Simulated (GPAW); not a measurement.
Two runs on BaBr2 (2H monolayer).

The cell holds 3 atoms: 1 Ba and 2 Br. Its edges and angles: a = 4.687 Å, b = 4.687 Å, c = 15.200 Å, α = 90.0°, β = 90.0°, γ = 120.0°. Vacuum lies along c.

```xyz
3
Lattice="4.6868 0.0000 0.0000 -2.3434 4.0589 0.0000 0.0000 0.0000 15.2000" Properties=species:S:1:pos:R:3
Ba    0.0000    2.7059    7.6000
Br    2.3434    1.3530    9.4412
Br    2.3434    1.3530    5.7588
```

The structure was relaxed with PBE. The runs that relaxed it are not among those shown. Spin-orbit coupling is left out unless a run names it.

The first (GPAW, one-shot HSE06 on PBE, PAW, 6×6×1 mesh, static) moved the gap on the mesh from 4.22 eV to 5.39 eV.

**Question.** What gap does the second give (GPAW, G0W0 on PBE, extrapolated in the cutoff, PAW, 6×6×1 mesh, screening to 80 eV, full frequency, Hilbert transform)?

7.21 eV, that is +1.83 eV from the first. The hybrid holds a fixed share of exchange, while G0W0 computes the screening of this system.

These stock PAW sets were not made for GW; the filled d or f shell of Br lies in the frozen core, which bears on start and correction.

The program warns of a poor linear fit in the extrapolation of some level, so the extrapolated values are rough.

Wall times in the study that this comes from, which may hold more runs than are used here (GPAW, BaBr2, 3 atoms, cutoff 450 eV), on shared hosts:

| run | level | k-mesh | bands | screening cutoff | frequencies | hardware | wall time |
| --- | --- | --- | --- | --- | --- | --- | --- |
| SCF | PBE | 9×9×1 | – | – | – | 8 MPI ranks of Arm Neoverse V1 | 8.1 s |
| states at fixed density | PBE | 6×6×1 | 479 | – | – | 7 MPI ranks of Arm Neoverse V1 | 3.9 min |
| hybrid levels | HSE06 on PBE | 6×6×1 | – | – | – | 8 MPI ranks of Arm Neoverse V1 | 4.6 s |
| G0W0 | PBE | 6×6×1 | – | 80 eV | full frequency | 8 MPI ranks of Arm Neoverse V1 | 13 min |

Each time is that of one step. Some steps read the files of earlier runs, which need not all be listed here.

[Paths, hosts, dates, memory and timing lines, banners, echoed tables and standing remarks are left out of the program output.]

[Logs are printed without paths, hosts, clocks, repeated set-up lines and the standing remarks that a program may print on its own settings, such as how far it seeks lower states.]

[Runs of the session that timed out or met a known fault of the program may be left out.]

[Hosts, paths, dates, database ids (printed as entryN), source tags and the programs' standing remarks are cut or masked in the printed files.]
